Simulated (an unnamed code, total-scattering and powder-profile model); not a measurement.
# Reading a pair distribution function

The sample is crystalline KRuCl3. G(r) = 4πr[ρ(r) − ρ₀] is calculated in real space: each pair gives a Gaussian of variance (Ui + Uj)(1 − δ₂/r² + Qbroad²r²) and weight bi bj/⟨b⟩², damped by exp(−(Qdamp r)²/2) and cut at Qmax. Settings: X-ray weights (bi = Z), Uiso Ru 0.0061, K 0.0078, Cl 0.0091 Å², Qmax 25 Å⁻¹, Qdamp 0.03 Å⁻¹, Qbroad 0.017 Å⁻¹, δ₂ 2 Å², r up to 25.0 Å, spherical particle of diameter 24 Å.

| r (Å) | G (Å⁻²) |
| --- | --- |
| 0.90 | -0.46 |
| 1.10 | -0.54 |
| 1.20 | -0.61 |
| 1.40 | -0.68 |
| 1.50 | -0.74 |
| 1.70 | -0.83 |
| 1.80 | -0.85 |
| 2.00 | -0.97 |
| 2.20 | -0.82 |
| 2.30 | 0.66 |
| 2.50 | 2.93 |
| 2.60 | 0.30 |
| 2.80 | -1.19 |
| 3.00 | -1.29 |
| 3.10 | -1.28 |
| 3.30 | 0.42 |
| 3.40 | 2.31 |
| 3.60 | 0.62 |
| 3.70 | -0.98 |
| 3.90 | -1.55 |
| 4.10 | -0.08 |
| 4.20 | 1.34 |
| 4.40 | -0.66 |
| 4.50 | -1.53 |
| 4.70 | -0.92 |
| 4.80 | 0.87 |
| 5.00 | 0.43 |
| 5.20 | -1.34 |
| 5.30 | 0.21 |
| 5.50 | 3.39 |
| 5.60 | 1.09 |
| 5.80 | -0.59 |
| 6.00 | 1.61 |
| 6.10 | 0.50 |
| 6.30 | -1.82 |
| 6.40 | -2.05 |
| 6.60 | -1.95 |
| 6.70 | -1.38 |
| 6.90 | 1.94 |
| 7.10 | -0.32 |
| 7.20 | 0.34 |
| 7.40 | 1.56 |
| 7.50 | 0.03 |
| 7.70 | 0.14 |
| 7.90 | -0.51 |
| 8.00 | 0.21 |
| 8.20 | 0.37 |
| 8.30 | -0.66 |
| 8.50 | -0.27 |
| 8.60 | -0.67 |
| 8.80 | 0.29 |
| 9.00 | 0.34 |
| 9.10 | 1.06 |
| 9.30 | -0.45 |
| 9.40 | -1.61 |
| 9.60 | -1.81 |
| 9.70 | -1.30 |
| 9.90 | -0.33 |
| 10.10 | 1.55 |
| 10.20 | 0.85 |
| 10.40 | 0.01 |
| 10.50 | -0.18 |
| 10.70 | 0.11 |
| 10.90 | 1.27 |
| 11.00 | 1.34 |
| 11.20 | 1.00 |
| 11.30 | 0.44 |
| 11.50 | -0.89 |
| 11.60 | -1.32 |
| 11.80 | -1.09 |

Q: Which pairs make the first peaks, at what distances and how many?

| maximum (Å) | G (Å⁻²) | heaviest pairs near it |
| --- | --- | --- |
| 2.44 | 3.6 | Ru–Cl 2.446 Å, 6 per Ru on average |
| 3.46 | 2.7 | K–Cl 3.459 Å, 12 per K on average; Cl–Cl 3.459 Å, 8 per Cl on average |
| 4.24 | 1.5 | Ru–K 4.236 Å, 8 per Ru on average |

Weights bi bj/⟨b⟩² an atom pair: Ru–Ru 3.72, Ru–K 1.61, Ru–Cl 1.44, K–K 0.69, K–Cl 0.62, Cl–Cl 0.56.

Some elements scatter nearly alike (K and Cl), so their split among the neighbours comes from the model, not from G(r).

Below the shortest distance G follows −4πρ₀r with ρ₀ = 0.0427 Å⁻³, a slope of -0.537 Å⁻³, scaled by the particle's shape factor. The cut at Qmax adds ripples of period 2π/Qmax = 0.25 Å.

The structure:

Space group Pm-3m (no. 221), a = 4.8913 Å.

| site | atom | x | y | z |
| --- | --- | --- | --- | --- |
| 1a | Ru | 0 | 0 | 0 |
| 1b | K | 1/2 | 1/2 | 1/2 |
| 3d | Cl | 1/2 | 0 | 0 |

The structure is made up (other elements in a known structure type) and was relaxed with DFT (PBE) in that symmetry; it need not be stable.

Run time: 8.5 s on 4 threads of Intel Xeon Platinum 8259CL at 2.50GHz (Skylake/Cascade Lake), shared host (unnamed code, cell relaxation, PBE, KRuCl3, 5 atoms, k-mesh 5×5×5, cutoff 420 eV).

[A formula made up here can match a known compound.]
